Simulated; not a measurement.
# Work function of Ba(111): what the settings cost and change

Aim: the work function of Ba(111) against thickness and vacuum, with the cost.

Calculated with an electronic-structure code; plane-wave DFT, PBE, built-in PAW.

Most raw output is cut from this account.

**1. Starting point**

The cell holds 1 atom: 1 Ba. Cell: a = 7.099 Å, b = 7.099 Å, c = 18.000 Å, α = 90.0°, β = 90.0°, γ = 60.0°. Vacuum lies along c.

**2. A slab with a gap, setting 1 layer**

A work function rests on the faint tail of the density, so the SCF threshold is tight. The slab grows from one layer, at fixed mesh and 18 Å of vacuum; then the vacuum is varied on one slab. Setting: 1 layer. This slab comes out with a gap on the mesh, so it has no work function in the usual sense and stays out of the series.

Input file input.yaml:

```yaml
crystal:
  lattice:
    - [7.0993520831, 0.0, 0.0]
    - [3.5496760416, 6.1482192544, 0.0]
    - [0.0, 0.0, 18.0]
  atoms:
    - { symbol: Ba, position: [0.6666666667, 0.6666666667, 0.5] }
kpoints:
  mp_grid: { grid: [7, 7, 1] }
hamiltonian:
  xc: pbe
scf:
  occupations: { method: fermi_dirac, width: 0.1 }
  convergence: { dr2_threshold: 1.0e-09 }
efield:
  axis: 3
  dipole_correction: true
  ramp_position: 0.97
  ramp_width: 0.06
output:
  write_potential: true
  write_density: true
  volumetric_format: npy
  elf: true
```

On the command line:

```sh
$ dft run input.yaml --threads 2 --pin off --max-ram 3072MiB --backend cpu --events-out ev --progress --plain --runs-dir out
```

Elapsed: 15 s, on 2 threads of Arm Neoverse N1, shared host; peak memory 0.64 GiB; 28 s of CPU time.

Numbers from this step:

- energy at zero smearing: -5947.7967 eV

Running mean over 1.449 Å of the planar mean; the ramp of the sawtooth is left out. Electron's electrostatic potential energy less the Fermi level against z:

z (Å), electron's electrostatic potential energy less the Fermi level (eV) and a bar from the least value:
```
     2.88       2.70 ##############################
     3.31       2.70 ##############################
     3.74       2.70 ##############################
     4.18       2.70 ##############################
     4.61       2.69 ##############################
     5.04       2.68 ##############################
     5.47       2.65 ##############################
     5.90       2.60 #############################
     6.19       2.53 #############################
     6.62       2.36 ############################
     7.06       2.04 ##########################
     7.49       1.41 #####################
     7.92       0.34 ##############
     8.35      -0.91 ######
     8.78      -1.82 
     9.22      -1.82 
     9.65      -0.91 ######
    10.08       0.34 ##############
    10.51       1.41 #####################
    10.94       2.04 ##########################
    11.38       2.36 ############################
    11.81       2.53 #############################
    12.10       2.60 #############################
    12.53       2.65 ##############################
    12.96       2.68 ##############################
    13.39       2.69 ##############################
    13.82       2.70 ##############################
    14.26       2.70 ##############################
    14.69       2.70 ##############################
    15.12       2.70 ##############################
```

Valence density in the ca plane at fractional y = 0.667, with atoms of Ba within 0.2 Å of it. It is the smooth field of the valence electrons, not physical close to the nuclei.

Values in units of 1e-1 e/Å³, 9 rows by 16 columns, each cell a mean:
```
 0.0  0.0  0.0  0.0  0.0  0.0  0.1  0.3  0.3  0.1  0.0  0.0  0.0  0.0  0.0  0.0
 0.0  0.0  0.0  0.0  0.0  0.0  0.3  3.4  4.4  0.4  0.1  0.0  0.0  0.0  0.0  0.0
 0.0  0.0  0.0  0.0  0.0  0.1  0.7  9.3  9.8  1.4  0.1  0.0  0.0  0.0  0.0  0.0
 0.0  0.0  0.0  0.0  0.0  0.1  0.6  8.8 10.0  1.1  0.1  0.0  0.0  0.0  0.0  0.0
 0.0  0.0  0.0  0.0  0.0  0.0  0.2  1.8  2.3  0.3  0.1  0.0  0.0  0.0  0.0  0.0
 0.0  0.0  0.0  0.0  0.0  0.0  0.1  0.2  0.2  0.1  0.0  0.0  0.0  0.0  0.0  0.0
 0.0  0.0  0.0  0.0  0.0  0.0  0.0  0.1  0.1  0.0  0.0  0.0  0.0  0.0  0.0  0.0
 0.0  0.0  0.0  0.0  0.0  0.0  0.0  0.1  0.1  0.0  0.0  0.0  0.0  0.0  0.0  0.0
 0.0  0.0  0.0  0.0  0.0  0.0  0.0  0.1  0.1  0.1  0.0  0.0  0.0  0.0  0.0  0.0
```
Columns run along c (18.0 Å), rows up along a (7.1 Å). Atoms in or near the plane, at fractional coordinates: Ba at (0.50, 0.67).

Electrostatic potential energy in the ca plane at fractional y = 0.667, with atoms of Ba within 0.2 Å of it. With pseudopotentials it is smooth inside the atoms' cores, unlike the true potential.

Ten even steps from '0' (-19 eV) to '9' (1 eV), each cell a mean:
```
99999999999999999999888899999999999999999999
99999999999999999998776788999999999999999999
99999999999999999987532467899999999999999999
99999999999999999874000026899999999999999999
99999999999999999862000004789999999999999999
99999999999999999861000004789999999999999999
99999999999999999862000005789999999999999999
99999999999999999875100036899999999999999999
99999999999999999987533467899999999999999999
99999999999999999998777788999999999999999999
99999999999999999999988899999999999999999999
99999999999999999999999999999999999999999999
99999999999999999999999999999999999999999999
99999999999999999999999999999999999999999999
99999999999999999999999999999999999999999999
99999999999999999999999999999999999999999999
99999999999999999999999999999999999999999999
```
Columns run along c (18.0 Å; values clipped at the 3rd and 97th percentile), rows up along a (7.1 Å). Atoms in or near the plane, at fractional coordinates: Ba at (0.50, 0.67).

ELF in the ca plane at fractional y = 0.667, with atoms of Ba within 0.2 Å of it. It is the smooth field of the valence electrons, not physical close to the nuclei.

Values, 9 rows by 16 columns, each cell a mean:
```
0.00 0.00 0.00 0.03 0.28 0.70 0.60 0.22 0.20 0.52 0.74 0.36 0.05 0.00 0.00 0.00
0.00 0.00 0.00 0.19 0.74 0.89 0.31 0.52 0.60 0.24 0.84 0.81 0.27 0.01 0.00 0.00
0.00 0.00 0.01 0.39 0.90 0.87 0.27 0.66 0.58 0.32 0.77 0.94 0.51 0.03 0.00 0.00
0.00 0.00 0.01 0.36 0.89 0.88 0.26 0.71 0.67 0.30 0.78 0.92 0.47 0.03 0.00 0.00
0.00 0.00 0.00 0.13 0.65 0.88 0.37 0.36 0.43 0.27 0.85 0.73 0.20 0.01 0.00 0.00
0.00 0.00 0.00 0.01 0.17 0.58 0.65 0.32 0.29 0.59 0.63 0.24 0.03 0.00 0.00 0.00
0.00 0.00 0.00 0.00 0.01 0.09 0.31 0.48 0.49 0.35 0.12 0.02 0.00 0.00 0.00 0.00
0.00 0.00 0.00 0.00 0.00 0.02 0.10 0.23 0.25 0.12 0.03 0.00 0.00 0.00 0.00 0.00
0.00 0.00 0.00 0.00 0.02 0.17 0.44 0.54 0.54 0.47 0.21 0.04 0.00 0.00 0.00 0.00
```
Columns run along c (18.0 Å), rows up along a (7.1 Å). Atoms in or near the plane, at fractional coordinates: Ba at (0.50, 0.67).

The gap is 0.71 eV.

**3. Slab, 2 atoms**

System of this step: Ba(111). The cell holds 2 atoms: 2 Ba. Its edges and angles: a = 7.099 Å, b = 7.099 Å, c = 19.449 Å, α = 90.0°, β = 90.0°, γ = 60.0°. Vacuum lies along c.

input.yaml, the sections that differ from step 2:

```yaml
crystal:
  lattice:
    - [7.0993520831, 0.0, 0.0]
    - [3.5496760416, 6.1482192544, 0.0]
    - [0.0, 0.0, 19.4491491757]
  atoms:
    - { symbol: Ba, position: [0.6666666667, 0.6666666667, 0.4627451781] }
    - { symbol: Ba, position: [0.0, 0.0, 0.5372548219] }
output:
  write_potential: true
  write_density: true
  volumetric_format: npy
# kpoints, hamiltonian, scf, efield: as in step 2
```

Run time: 22 s. Hardware: 2 threads; peak memory 0.71 GiB; 41 s of CPU time.

This step gave:

```
energy at zero smearing   : -11896.5260 eV
work function, upper face : 2.348 eV
```

The work function of the upper face is 2.35 eV.

**4. Run, 3 atoms**

System of this step: Ba(111). The cell holds 3 atoms: 3 Ba. Cell: a = 7.099 Å, b = 7.099 Å, c = 20.898 Å, α = 90.0°, β = 90.0°, γ = 60.0°. Vacuum lies along c.

input.yaml, the sections that differ from step 3:

```yaml
crystal:
  lattice:
    - [7.0993520831, 0.0, 0.0]
    - [3.5496760416, 6.1482192544, 0.0]
    - [0.0, 0.0, 20.8982983513]
  atoms:
    - { symbol: Ba, position: [0.3333333333, 0.3333333333, 0.4306570731] }
    - { symbol: Ba, position: [0.6666666667, 0.6666666667, 0.5] }
    - { symbol: Ba, position: [0.0, 0.0, 0.5693429269] }
# kpoints, hamiltonian, scf, efield, output: as in step 3
```

Elapsed: 30 s, on 2 threads; peak memory 0.79 GiB; 57 s of CPU time.

The work function is 2.435 eV, +0.087 eV from the run “2 layers”, at 1.4 times its CPU time.

**5. A slab with a gap, 4 atoms**

System of this step: Ba(111). The cell holds 4 atoms: 4 Ba. Cell: a = 7.099 Å, b = 7.099 Å, c = 22.347 Å, α = 90.0°, β = 90.0°, γ = 60.0°. Vacuum lies along c.

Setting: 4 layers. This slab comes out with a gap on the mesh, so it has no work function in the usual sense and stays out of the series.

input.yaml, the sections that differ from step 4:

```yaml
crystal:
  lattice:
    - [7.0993520831, 0.0, 0.0]
    - [3.5496760416, 6.1482192544, 0.0]
    - [0.0, 0.0, 22.347447527]
  atoms:
    - { symbol: Ba, position: [0.0, 0.0, 0.4027305574] }
    - { symbol: Ba, position: [0.3333333333, 0.3333333333, 0.4675768525] }
    - { symbol: Ba, position: [0.6666666667, 0.6666666667, 0.5324231475] }
    - { symbol: Ba, position: [0.0, 0.0, 0.5972694426] }
# kpoints, hamiltonian, scf, efield, output: as in step 4
```

Run time: 40 s. Hardware: 2 threads; peak memory 0.9 GiB; 75 s of CPU time.

Numbers from this step:

```yaml
energy_at_zero_smearing: -23795.9707 eV
```

The gap is 0.08 eV.

**6. Slab, 5 atoms**

System of this step: Ba(111). The cell holds 5 atoms: 5 Ba. Its edges and angles: a = 7.099 Å, b = 7.099 Å, c = 23.797 Å, α = 90.0°, β = 90.0°, γ = 60.0°. Vacuum lies along c.

input.yaml, the sections that differ from step 5:

```yaml
crystal:
  lattice:
    - [7.0993520831, 0.0, 0.0]
    - [3.5496760416, 6.1482192544, 0.0]
    - [0.0, 0.0, 23.7965967027]
  atoms:
    - { symbol: Ba, position: [0.6666666667, 0.6666666667, 0.3782053422] }
    - { symbol: Ba, position: [0.0, 0.0, 0.4391026711] }
    - { symbol: Ba, position: [0.3333333333, 0.3333333333, 0.5] }
    - { symbol: Ba, position: [0.6666666667, 0.6666666667, 0.5608973289] }
    - { symbol: Ba, position: [0.0, 0.0, 0.6217946578] }
# kpoints, hamiltonian, scf, efield, output: as in step 5
```

Run time: 53 s. Hardware: 2 threads; peak memory 1 GiB; 1.7 min of CPU time.

The work function of the upper face is 2.41 eV.

**7. Run, 6 atoms**

System of this step: Ba(111). The cell holds 6 atoms: 6 Ba. Its edges and angles: a = 7.099 Å, b = 7.099 Å, c = 25.246 Å, α = 90.0°, β = 90.0°, γ = 60.0°. Vacuum lies along c.

input.yaml, the sections that differ from step 6:

```yaml
crystal:
  lattice:
    - [7.0993520831, 0.0, 0.0]
    - [3.5496760416, 6.1482192544, 0.0]
    - [0.0, 0.0, 25.2457458783]
  atoms:
    - { symbol: Ba, position: [0.3333333333, 0.3333333333, 0.356495706] }
    - { symbol: Ba, position: [0.6666666667, 0.6666666667, 0.4138974236] }
    - { symbol: Ba, position: [0.0, 0.0, 0.4712991412] }
    - { symbol: Ba, position: [0.3333333333, 0.3333333333, 0.5287008588] }
    - { symbol: Ba, position: [0.6666666667, 0.6666666667, 0.5861025764] }
    - { symbol: Ba, position: [0.0, 0.0, 0.643504294] }
# kpoints, hamiltonian, scf, efield, output: as in step 6
```

Run time: 74 s. Hardware: 2 threads; peak memory 1.2 GiB; 2.3 min of CPU time.

The work function is 2.389 eV, -0.020 eV from the run “5 layers”, at 1.4 times its CPU time.

**8. Run, 8 atoms**

System of this step: Ba(111). The cell holds 8 atoms: 8 Ba. Cell: a = 7.099 Å, b = 7.099 Å, c = 28.144 Å, α = 90.0°, β = 90.0°, γ = 60.0°. Vacuum lies along c.

input.yaml, the sections that differ from step 7:

```yaml
crystal:
  lattice:
    - [7.0993520831, 0.0, 0.0]
    - [3.5496760416, 6.1482192544, 0.0]
    - [0.0, 0.0, 28.1440442297]
  atoms:
    - { symbol: Ba, position: [0.6666666667, 0.6666666667, 0.3197834656] }
    - { symbol: Ba, position: [0.0, 0.0, 0.371273904] }
    - { symbol: Ba, position: [0.3333333333, 0.3333333333, 0.4227643424] }
    - { symbol: Ba, position: [0.6666666667, 0.6666666667, 0.4742547808] }
    - { symbol: Ba, position: [0.0, 0.0, 0.5257452192] }
    - { symbol: Ba, position: [0.3333333333, 0.3333333333, 0.5772356576] }
    - { symbol: Ba, position: [0.6666666667, 0.6666666667, 0.628726096] }
    - { symbol: Ba, position: [0.0, 0.0, 0.6802165344] }
# kpoints, hamiltonian, scf, efield, output: as in step 7
```

Run time: 2 min. Hardware: 2 threads; peak memory 1.5 GiB; 3.6 min of CPU time.

The work function is 2.399 eV, +0.010 eV from the run “6 layers”, at 1.6 times its CPU time.

**9. Run, 10 atoms**

System of this step: Ba(111). The cell holds 10 atoms: 10 Ba. Cell: a = 7.099 Å, b = 7.099 Å, c = 31.042 Å, α = 90.0°, β = 90.0°, γ = 60.0°. Vacuum lies along c.

input.yaml, the sections that differ from step 8:

```yaml
crystal:
  lattice:
    - [7.0993520831, 0.0, 0.0]
    - [3.5496760416, 6.1482192544, 0.0]
    - [0.0, 0.0, 31.042342581]
  atoms:
    - { symbol: Ba, position: [0.0, 0.0, 0.2899265729] }
    - { symbol: Ba, position: [0.3333333333, 0.3333333333, 0.3366095567] }
    - { symbol: Ba, position: [0.6666666667, 0.6666666667, 0.3832925405] }
    - { symbol: Ba, position: [0.0, 0.0, 0.4299755243] }
    - { symbol: Ba, position: [0.3333333333, 0.3333333333, 0.4766585081] }
    - { symbol: Ba, position: [0.6666666667, 0.6666666667, 0.5233414919] }
    - { symbol: Ba, position: [0.0, 0.0, 0.5700244757] }
    - { symbol: Ba, position: [0.3333333333, 0.3333333333, 0.6167074595] }
    - { symbol: Ba, position: [0.6666666667, 0.6666666667, 0.6633904433] }
    - { symbol: Ba, position: [0.0, 0.0, 0.7100734271] }
# kpoints, hamiltonian, scf, efield, output: as in step 8
```

Wall time 2.9 min (2 threads); peak memory 1.8 GiB.

The work function is 2.393 eV, -0.006 eV from the run “8 layers”, at 1.5 times its CPU time.

**10. Run, 13 atoms**

System of this step: Ba(111). The cell holds 13 atoms: 13 Ba. Cell: a = 7.099 Å, b = 7.099 Å, c = 35.390 Å, α = 90.0°, β = 90.0°, γ = 60.0°. Vacuum lies along c.

input.yaml, the sections that differ from step 9:

```yaml
crystal:
  lattice:
    - [7.0993520831, 0.0, 0.0]
    - [3.5496760416, 6.1482192544, 0.0]
    - [0.0, 0.0, 35.389790108]
  atoms:
    - { symbol: Ba, position: [0.0, 0.0, 0.2543106351] }
    - { symbol: Ba, position: [0.3333333333, 0.3333333333, 0.2952588626] }
    - { symbol: Ba, position: [0.6666666667, 0.6666666667, 0.3362070901] }
    - { symbol: Ba, position: [0.0, 0.0, 0.3771553176] }
    - { symbol: Ba, position: [0.3333333333, 0.3333333333, 0.418103545] }
    - { symbol: Ba, position: [0.6666666667, 0.6666666667, 0.4590517725] }
    - { symbol: Ba, position: [0.0, 0.0, 0.5] }
    - { symbol: Ba, position: [0.3333333333, 0.3333333333, 0.5409482275] }
    - { symbol: Ba, position: [0.6666666667, 0.6666666667, 0.581896455] }
    - { symbol: Ba, position: [0.0, 0.0, 0.6228446824] }
    - { symbol: Ba, position: [0.3333333333, 0.3333333333, 0.6637929099] }
    - { symbol: Ba, position: [0.6666666667, 0.6666666667, 0.7047411374] }
    - { symbol: Ba, position: [0.0, 0.0, 0.7456893649] }
# kpoints, hamiltonian, scf, efield, output: as in step 9
```

It took 5.1 min on 2 threads; peak memory 2.4 GiB; 9.6 min of CPU time.

The work function is 2.394 eV, +0.001 eV from the run “10 layers”, at 1.7 times its CPU time.

(Continued in part 2 of 2.)

[Logs are printed without paths, hosts, clocks, repeated set-up lines and the standing remarks that a program may print on its own settings, such as how far it seeks lower states.]

[Hosts, paths, dates, database ids (printed as entryN), source tags and the programs' standing remarks are cut or masked in the printed files.]

[Maps of the electrostatic potential energy from the program leave out the sawtooth potential of an applied field or a dipole correction, so their vacuum need not be flat; planar profiles and work functions include it.]
